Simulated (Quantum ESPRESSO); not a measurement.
# InP (4H polytype, cell built by hand): band edges, effective masses and transport, part 2 of 6

Aim: where do the bands of InP (4H polytype, cell built by hand) have their extrema, how heavy are electrons and holes, and what Seebeck coefficient follows?

Quantum ESPRESSO 7.5; DFT PBEsol, scalar-relativistic, plane waves, GBRV ultrasoft pseudopotentials.

So far, gap on the ground-state mesh (eV): step 2 (a first look on a coarse mesh) 0.606.

### Step 3. Relaxation

Band edges move by tens of meV for each per cent of volume, so cell and ions are relaxed before anything is read from the bands.

The input, relax.in:

```
&CONTROL
  calculation   = 'vc-relax'
  prefix        = 'x'
  outdir        = './tmp'
  pseudo_dir    = './pseudo'
  tprnfor       = .true.
  tstress       = .true.
  forc_conv_thr = 2.0d-05
  etot_conv_thr = 1.0d-07
  nstep         = 40
/
&SYSTEM
  ibrav       = 0
  nat         = 8
  ntyp        = 2
  ecutwfc     = 40.0
  ecutrho     = 240.0
  occupations = 'fixed'
  nbnd        = 38
/
&ELECTRONS
  conv_thr         = 1.0d-11
  mixing_beta      = 0.7
  electron_maxstep = 100
/
&IONS
/
&CELL
  press_conv_thr = 0.1
/
ATOMIC_SPECIES
 In    114.8180  In.upf
 P      30.9738  P.upf
CELL_PARAMETERS angstrom
     4.150000000    0.000000000    0.000000000
    -2.075000000    3.594005000    0.000000000
     0.000000000    0.000000000   13.553843000
ATOMIC_POSITIONS crystal
 In     0.666667000   0.333333000   0.000000000
 In     0.000000000   0.000000000   0.250000000
 In     0.333333000   0.666667000   0.500000000
 In     0.000000000   0.000000000   0.750000000
 P      0.666667000   0.333333000   0.187500000
 P      0.000000000   0.000000000   0.437500000
 P      0.333333000   0.666667000   0.687500000
 P      0.000000000   0.000000000   0.937500000
K_POINTS automatic
 6 6 2 0 0 0
```

Run with:

```bash
$ OMP_NUM_THREADS=1 mpirun -n 4 pw.x -nk 4 -in relax.in > relax.out
```

What it wrote:

```text
[banner, memory and clock lines left out]
Program PWSCF v.7.5

     Message from routine setup:
     using ibrav=0 with symmetry is DISCOURAGED, use correct ibrav instead

     G-vector sticks info

     bravais-lattice index     =            0
     lattice parameter (alat)  =       7.8424  a.u.
     unit-cell volume          =    1364.2244 (a.u.)^3
     number of atoms/cell      =            8
     number of atomic types    =            2
     number of electrons       =        72.00
     number of Kohn-Sham states=           38
     kinetic-energy cutoff     =      40.0000  Ry
     charge density cutoff     =     240.0000  Ry
     scf convergence threshold =      1.0E-11
     mixing beta               =       0.7000
     number of iterations used =            8  plain     mixing
     energy convergence thresh.=      1.0E-07
     force convergence thresh. =      2.0E-05
     press convergence thresh. =      1.0E-01
     Exchange-correlation= SLA  PW   PSX  PSC
                           (   1   4  10   8   0   0   0)
     nstep                     =           40

     celldm(1)=   7.842363  celldm(2)=   0.000000  celldm(3)=   0.000000
     celldm(4)=   0.000000  celldm(5)=   0.000000  celldm(6)=   0.000000

     crystal axes: (cart. coord. in units of alat)
               a(1) = (   1.000000   0.000000   0.000000 )
               a(2) = (  -0.500000   0.866025   0.000000 )
               a(3) = (   0.000000   0.000000   3.265986 )

     reciprocal axes: (cart. coord. in units 2 pi/alat)
               b(1) = (  1.000000  0.577350 -0.000000 )
               b(2) = (  0.000000  1.154701  0.000000 )
               b(3) = (  0.000000 -0.000000  0.306186 )

     PseudoPot. # 1 for In read from file:
     ./pseudo/In.upf
     Pseudo is Ultrasoft + core correction, Zval = 13.0
     Using radial grid of  889 points,  6 beta functions with:
                l(1) =   0
                l(2) =   0
                l(3) =   1
                l(4) =   1
                l(5) =   2
                l(6) =   2
     Q(r) pseudized with  6 coefficients,  rinner =    1.400   1.400   1.400
                                                       1.400   1.400

     PseudoPot. # 2 for P  read from file:
     ./pseudo/P.upf
     Pseudo is Ultrasoft + core correction, Zval =  5.0
     Using radial grid of  903 points,  6 beta functions with:
                l(1) =   0
                l(2) =   0
                l(3) =   1
                l(4) =   1
                l(5) =   2
                l(6) =   2
     Q(r) pseudized with  8 coefficients,  rinner =    1.300   1.300   1.300
                                                       1.300   1.300

     atomic species   valence    mass     pseudopotential
     In               13.00   114.81800     In( 1.00)
     P                 5.00    30.97380     P ( 1.00)

     12 Sym. Ops. (no inversion) found ( 6 have fractional translation)

   Cartesian axes

     site n.     atom                  positions (alat units)
         1        In     tau(   1) = (   0.5000005   0.2886748   0.0000000  )
         2        In     tau(   2) = (   0.0000000   0.0000000   0.8164966  )
         3        In     tau(   3) = (  -0.0000005   0.5773505   1.6329931  )
         4        In     tau(   4) = (   0.0000000   0.0000000   2.4494897  )
         5        P      tau(   5) = (   0.5000005   0.2886748   0.6123724  )
         6        P      tau(   6) = (   0.0000000   0.0000000   1.4288690  )
         7        P      tau(   7) = (  -0.0000005   0.5773505   2.2453656  )
         8        P      tau(   8) = (   0.0000000   0.0000000   3.0618621  )

     number of k points=    14
                       cart. coord. in units 2pi/alat
        k(    1) = (   0.0000000   0.0000000   0.0000000), wk =   0.0277778
        k(    2) = (   0.0000000   0.0000000  -0.1530931), wk =   0.0277778
        k(    3) = (   0.0000000   0.1924501   0.0000000), wk =   0.1666667
        k(    4) = (   0.0000000   0.1924501  -0.1530931), wk =   0.1666667
        k(    5) = (   0.0000000   0.3849002   0.0000000), wk =   0.1666667
        k(    6) = (   0.0000000   0.3849002  -0.1530931), wk =   0.1666667
        k(    7) = (   0.0000000  -0.5773503   0.0000000), wk =   0.0833333
        k(    8) = (   0.0000000  -0.5773503  -0.1530931), wk =   0.0833333
        k(    9) = (   0.1666667   0.2886752   0.0000000), wk =   0.1666667
        k(   10) = (   0.1666667   0.2886752  -0.1530931), wk =   0.1666667
        k(   11) = (   0.1666667   0.4811253   0.0000000), wk =   0.3333333
        k(   12) = (   0.1666667   0.4811253  -0.1530931), wk =   0.3333333
        k(   13) = (   0.3333333   0.5773503   0.0000000), wk =   0.0555556
        k(   14) = (   0.3333333   0.5773503  -0.1530931), wk =   0.0555556

     Dense  grid:    85741 G-vectors     FFT dimensions: (  40,  40, 128)

     Smooth grid:    46555 G-vectors     FFT dimensions: (  32,  32, 108)

     Initial potential from superposition of free atoms

     starting charge      65.9994, renormalised to      72.0000
     Starting wfcs are   52 randomized atomic wfcs

     per-process dynamical memory:    77.7 Mb

     Self-consistent Calculation

     iteration #  1     ecut=    40.00 Ry     beta= 0.70
     Davidson diagonalization with overlap
     ethr =  1.00E-02,  avg # of iterations =  3.1

     total energy              =    -589.83559170 Ry
     estimated scf accuracy    <       9.95313220 Ry

     iteration #  2     ecut=    40.00 Ry     beta= 0.70
     Davidson diagonalization with overlap
     ethr =  1.00E-02,  avg # of iterations =  2.2

     total energy              =    -593.80767149 Ry
     estimated scf accuracy    <       5.21044100 Ry

     iteration #  3     ecut=    40.00 Ry     beta= 0.70
     Davidson diagonalization with overlap
     ethr =  7.24E-03,  avg # of iterations =  2.0

     total energy              =    -594.73976854 Ry
     estimated scf accuracy    <       0.06609114 Ry

     iteration #  4     ecut=    40.00 Ry     beta= 0.70
     Davidson diagonalization with overlap
     ethr =  9.18E-05,  avg # of iterations =  4.1

     total energy              =    -594.76978051 Ry
     estimated scf accuracy    <       0.00364282 Ry

     iteration #  5     ecut=    40.00 Ry     beta= 0.70
     Davidson diagonalization with overlap
     ethr =  5.06E-06,  avg # of iterations =  9.5

     total energy              =    -594.77088723 Ry
     estimated scf accuracy    <       0.00158938 Ry

     iteration #  6     ecut=    40.00 Ry     beta= 0.70
     Davidson diagonalization with overlap
     ethr =  2.21E-06,  avg # of iterations =  4.1

     total energy              =    -594.77103560 Ry
[...]
12 Sym. Ops. (no inversion) found ( 6 have fractional translation)

   Cartesian axes

     site n.     atom                  positions (alat units)
         1        In     tau(   1) = (   0.4987339   0.2879435  -0.0000891  )
         2        In     tau(   2) = (   0.0000000  -0.0000000   0.8161835  )
         3        In     tau(   3) = (  -0.0000005   0.5758880   1.6317019  )
         4        In     tau(   4) = (   0.0000000  -0.0000000   2.4479745  )
         5        P      tau(   5) = (   0.4987339   0.2879435   0.6126769  )
         6        P      tau(   6) = (   0.0000000   0.0000000   1.4268631  )
         7        P      tau(   7) = (  -0.0000005   0.5758880   2.2444680  )
         8        P      tau(   8) = (   0.0000000  -0.0000000   3.0586542  )

     number of k points=    14
                       cart. coord. in units 2pi/alat
        k(    1) = (   0.0000000   0.0000000   0.0000000), wk =   0.0277778
        k(    2) = (  -0.0000000  -0.0000000  -0.1532059), wk =   0.0277778
[...]
k(    7) = (  -0.0000000  -0.5788166  -0.0000000), wk =   0.0833333
        k(    8) = (  -0.0000000  -0.5788166  -0.1532059), wk =   0.0833333
        k(    9) = (   0.1670899   0.2894083   0.0000000), wk =   0.1666667
        k(   10) = (   0.1670899   0.2894083  -0.1532059), wk =   0.1666667
        k(   11) = (   0.1670899   0.4823472   0.0000000), wk =   0.3333333
        k(   12) = (   0.1670899   0.4823472  -0.1532059), wk =   0.3333333
        k(   13) = (   0.3341799   0.5788166   0.0000000), wk =   0.0555556
        k(   14) = (   0.3341799   0.5788166  -0.1532059), wk =   0.0555556

     Dense  grid:    85129 G-vectors     FFT dimensions: (  40,  40, 128)

     Smooth grid:    46423 G-vectors     FFT dimensions: (  32,  32, 108)

     Initial potential from superposition of free atoms

     starting charge      65.9994, renormalised to      72.0000
     Starting wfcs are   52 randomized atomic wfcs

     per-process dynamical memory:    83.9 Mb

     Self-consistent Calculation

[...]
c_bands:  1 eigenvalues not converged
     c_bands:  1 eigenvalues not converged
     c_bands:  1 eigenvalues not converged
[...]
total energy              =    -594.77091604 Ry
[...]
iteration # 10     ecut=    40.00 Ry     beta= 0.70
     Davidson diagonalization with overlap
     ethr =  3.18E-10,  avg # of iterations =  5.7

     total energy              =    -594.77091626 Ry
     estimated scf accuracy    <       0.00000008 Ry

     iteration # 11     ecut=    40.00 Ry     beta= 0.70
     Davidson diagonalization with overlap
     ethr =  1.15E-10,  avg # of iterations =  2.2

     total energy              =    -594.77091626 Ry
     estimated scf accuracy    <          8.5E-09 Ry

     iteration # 12     ecut=    40.00 Ry     beta= 0.70
     Davidson diagonalization with overlap
     ethr =  1.18E-11,  avg # of iterations =  4.1

     total energy              =    -594.77091627 Ry
     estimated scf accuracy    <          5.1E-09 Ry

     iteration # 13     ecut=    40.00 Ry     beta= 0.70
     Davidson diagonalization with overlap
     ethr =  7.06E-12,  avg # of iterations =  2.0

     total energy              =    -594.77091627 Ry
     estimated scf accuracy    <          5.9E-10 Ry

     iteration # 14     ecut=    40.00 Ry     beta= 0.70
     Davidson diagonalization with overlap
     ethr =  8.22E-13,  avg # of iterations =  4.1

     total energy              =    -594.77091627 Ry
     estimated scf accuracy    <          2.5E-12 Ry

     iteration # 15     ecut=    40.00 Ry     beta= 0.70
     Davidson diagonalization with overlap
     ethr =  1.00E-13,  avg # of iterations =  4.3

     total energy              =    -594.77091627 Ry
     estimated scf accuracy    <          2.5E-12 Ry

     iteration # 16     ecut=    40.00 Ry     beta= 0.70
     Davidson diagonalization with overlap
     ethr =  1.00E-13,  avg # of iterations =  1.0

     total energy              =    -594.77091627 Ry
     estimated scf accuracy    <          3.1E-13 Ry

     iteration # 17     ecut=    40.00 Ry     beta= 0.70
     Davidson diagonalization with overlap
     ethr =  1.00E-13,  avg # of iterations =  1.0

     End of self-consistent calculation

          k = 0.0000 0.0000 0.0000 (  5769 PWs)   bands (ev):

[...]
k =-0.0000-0.0000-0.1532 (  5788 PWs)   bands (ev):

[...]
k = 0.0000 0.1929 0.0000 (  5757 PWs)   bands (ev):

[...]
k = 0.0000 0.1929-0.1532 (  5784 PWs)   bands (ev):

[...]
k = 0.0000 0.3859 0.0000 (  5776 PWs)   bands (ev):

[...]
k = 0.0000 0.3859-0.1532 (  5792 PWs)   bands (ev):

[...]
k =-0.0000-0.5788-0.0000 (  5818 PWs)   bands (ev):

[...]
k =-0.0000-0.5788-0.1532 (  5804 PWs)   bands (ev):

[...]
k = 0.1671 0.2894 0.0000 (  5784 PWs)   bands (ev):

[...]
k = 0.1671 0.2894-0.1532 (  5764 PWs)   bands (ev):

[...]
5.4277   5.4277   6.0175   6.0175   9.4078   9.4079

          k = 0.1671 0.4823 0.0000 (  5812 PWs)   bands (ev):

[...]
4.9484   5.0321   5.3081   5.4920   9.1201   9.3368

          k = 0.1671 0.4823-0.1532 (  5804 PWs)   bands (ev):

[...]
4.7460   4.7460   5.5562   5.5562   9.5154   9.5154

          k = 0.3342 0.5788 0.0000 (  5832 PWs)   bands (ev):

    -7.4069  -7.4034  -7.3998  -7.3997  -7.2116  -7.2116  -7.1870  -7.1842
    -7.1842  -7.1763  -7.1724  -7.1724  -7.1180  -7.1180  -7.1132  -7.1036
    -7.1014  -7.1014  -7.0858  -7.0857  -2.4069  -2.3698  -2.3698  -2.3668
     1.1687   1.3453   1.3453   1.6098   3.2079   3.2079   4.1120   4.1120
     4.3208   4.9445   4.9445   5.4626   9.4430  10.0439

          k = 0.3342 0.5788-0.1532 (  5826 PWs)   bands (ev):

    -7.4051  -7.4051  -7.3998  -7.3998  -7.2081  -7.2081  -7.1898  -7.1898
    -7.1820  -7.1820  -7.1701  -7.1701  -7.1184  -7.1184  -7.1080  -7.1080
    -7.1018  -7.1018  -7.0849  -7.0849  -2.3872  -2.3872  -2.3698  -2.3698
     1.3405   1.3405   1.3675   1.3675   3.3242   3.3242   3.8653   3.8654
     4.8633   4.8633   5.1230   5.1230   9.4065   9.4065

     highest occupied, lowest unoccupied level (ev):     6.9361    7.5706

!    total energy              =    -594.77091627 Ry
     estimated scf accuracy    <          2.2E-14 Ry

     The total energy is the sum of the following terms:
     one-electron contribution =    -222.82820398 Ry
     hartree contribution      =     160.12276473 Ry
     xc contribution           =    -173.16151843 Ry
     ewald contribution        =    -358.90395860 Ry

     convergence has been achieved in  17 iterations

     Forces acting on atoms (cartesian axes, Ry/au):

     atom    1 type  1   force =    -0.00000000   -0.00000000   -0.00000872
     atom    2 type  1   force =     0.00000000   -0.00000000    0.00001711
     atom    3 type  1   force =    -0.00000000   -0.00000000   -0.00000872
     atom    4 type  1   force =     0.00000000   -0.00000000    0.00001711
     atom    5 type  2   force =    -0.00000000   -0.00000000   -0.00002029
     atom    6 type  2   force =     0.00000000    0.00000000    0.00001190
     atom    7 type  2   force =     0.00000000    0.00000000   -0.00002029
     atom    8 type  2   force =     0.00000000    0.00000000    0.00001190

     Total force =     0.000043     Total SCF correction =     0.000000

     Computing stress (Cartesian axis) and pressure

          total   stress  (Ry/bohr**3)                   (kbar)     P=        0.14
   0.00000104   0.00000000  -0.00000000            0.15        0.00       -0.00
   0.00000000   0.00000104  -0.00000000            0.00        0.15       -0.00
   0.00000000   0.00000000   0.00000077            0.00        0.00        0.11

     XML data file, charge density, pseudopotentials, collected wavefunctions
```

Wall time 4.4 min (4 MPI ranks of Arm Neoverse V2, shared host); peak memory 0.2 GiB.

The steps of the relaxation:

```csv
step,energy less that of the first step (eV),largest force (eV/Å),volume (Å³)
1,0.0000,0.0554,202.16
2,-0.0010,0.0363,201.76
3,-0.0018,0.0176,201.18
4,-0.0019,0.0097,200.96
5,-0.0019,0.0066,200.95
6,-0.0019,0.0042,200.96
7,-0.0019,0.0018,200.97
8,-0.0019,0.0024,200.99
9,-0.0019,0.0020,200.99
10,-0.0019,0.0008,200.99
11,-0.0019,0.0006,200.99
12,-0.0019,0.0005,200.99
13,0.0028,0.0005,200.99
```

```csv
"conventional cell, symmetrised",before,after,change
a (Å),4.150,4.139,-0.3 %
b (Å),4.150,4.139,-0.3 %
c (Å),13.554,13.544,-0.1 %
volume (Å³/atom),25.27,25.12,-0.6 %
```

This step gave:

* free energy: -8092.2706 eV
* energy per atom: -1011.5338 eV
* volume per atom: 25.12 Å³
* pressure: 0.01367 GPa
* gap on the ground-state mesh: 0.6345 eV

The cell shrank by 0.6 % in volume.

[end of part 2 of 6]

[Launcher and loader lines and one remark on files are left out of these logs.]

[Logs are printed without paths, hosts, clocks, repeated set-up lines and the standing remarks that a program may print on its own settings, such as how far it seeks lower states.]

[Hosts, paths, dates, database ids (printed as entryN), source tags and the programs' standing remarks are cut or masked in the printed files.]
